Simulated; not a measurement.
**What do other settings change for fluorite-type CdF2, an end member of the CaF2–CdF2 series (96 atoms)?**

The cell holds 96 atoms: 32 Cd and 64 F. Its edges and angles: a = 10.780 Å, b = 10.780 Å, c = 10.780 Å, α = 90.0°, β = 90.0°, γ = 90.0°. It derives from CdF2. Fluorite-type CaF2, 2 x 2 x 2 conventional cells, 32 of 32 Ca sites given to Cd at random (x = 1.000), lattice by Vegard's rule (a = 5.39 Å); every coordinate displaced by a Gaussian of 0.09 Å.

Geometry: as built.

Reference run: Kohn-Sham DFT, PBE, PAW (set soft_2), plane waves, cutoff 420 eV, Γ point, gaussian smearing of 0.05 eV.

- r.m.s. force component: 0.9077 eV/Å
- pressure: 8.895 GPa
- gap (highest filled to lowest empty level): 2.181 eV
- SCF cycles: 9
- time: 42 s on 4 threads of Arm Neoverse V1, shared host

**Question.** The same geometry is run again with each of these changes. How far do the results move, and how long does each run take?
- functional HSE06
- functional r2SCAN (500 eV)
- functional LDA
- functional PBEsol

Each row is set against the plane-wave reference (Kohn-Sham DFT, PBE, PAW (set soft_2), plane waves; r.m.s. force component 0.908 eV/Å). Times are for 4 threads of Arm Neoverse V1, shared host. The reference's time includes grids, which some other runs skip.

```csv
run,"Δ force, r.m.s. (meV/Å)",share of r.m.s. force (%),Δ pressure (GPa),Δ gap (eV),cycles,time,host memory (GiB)
reference,-,-,-,-,9,42 s,2.2
functional HSE06,53.6,5.90,-3.64,2.01,19,12 min,5.6
functional r2SCAN (500 eV),21.8,2.40,-5.30,0.613,9,78 s,4.0
functional LDA,121,13.3,-11.2,-0.265,9,38 s,2.1
functional PBEsol,65.9,7.26,-5.72,-0.147,9,39 s,2.2
```

Among the changes of functional, dispersion, potentials or spin set against this reference, functional LDA moves the forces most, by 121 meV/Å r.m.s. (13 %). The gap changes by +2.01 eV with HSE06. 

[Logs are printed without paths, hosts, clocks, repeated set-up lines and the standing remarks that a program may print on its own settings, such as how far it seeks lower states.]

[Hosts, paths, dates, database ids (printed as entryN), source tags and the programs' standing remarks are cut or masked in the printed files.]
